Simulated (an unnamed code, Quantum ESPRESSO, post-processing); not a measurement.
Computed results, one entry a study.

Ballistic transmission: Al chain with a N atom on top of one atom. The cell holds 14 atoms: 13 Al and 1 N. Cell: a = 7.500 Å, b = 7.500 Å, c = 31.200 Å, α = 90.0°, β = 90.0°, γ = 90.0°. Regions: left lead, 6 atoms (6 Al); channel, 2 atoms (1 Al and 1 N); right lead, 6 atoms (6 Al). Vacuum lies along a and b. The structure is stacked along c, and the current runs across the ab planes. The calculation used plane-wave DFT, PBE, GBRV ultrasoft pseudopotentials (and 3 further levels or steps) in Quantum ESPRESSO 7.5, the unnamed code and post-processing, with cutoff 34 Ry, smearing, Marzari-Vanderbilt smearing, smearing width 0.01 Ry, SCF threshold 1.00e-7 Ry, gbrv-pbe-1.5 potentials, 1×1×3 k-mesh, mpi ranks 2, pools 1, omp threads 1 in one of its runs. The conductance from T at the Fermi level, a cell (G₀ = 2e²/h) is 1.04 G₀ and the lead channels per spin are 2.00. The the same conductance by the unnamed code is 0.964 G₀. The junction conducts 1.04 G₀ a cell at the Fermi level (PBE, GBRV ultrasoft). At the Fermi level the junction passes 52 % of what the leads offer. The geometry is as built, not relaxed, and the leads are short.

Wall times in the study that this comes from, which may hold more runs than are used here (PBE, Al13N, 14 atoms), on shared hosts:

| program | run | k-mesh | cutoff | hardware | wall time |
| --- | --- | --- | --- | --- | --- |
| unnamed code | SCF and transmission | 1×1×4 | 420 eV | 2 threads of Arm Neoverse V2 | 40 s |

Each time is that of one step. Some steps read the files of earlier runs, which need not all be listed here.

[Hosts, paths, dates, database ids (printed as entryN), source tags and the programs' standing remarks are cut or masked in the printed files.]

[Maps of the electrostatic potential energy from the unnamed code leave out the sawtooth potential of an applied field or a dipole correction, so their vacuum need not be flat; planar profiles and work functions include it.]
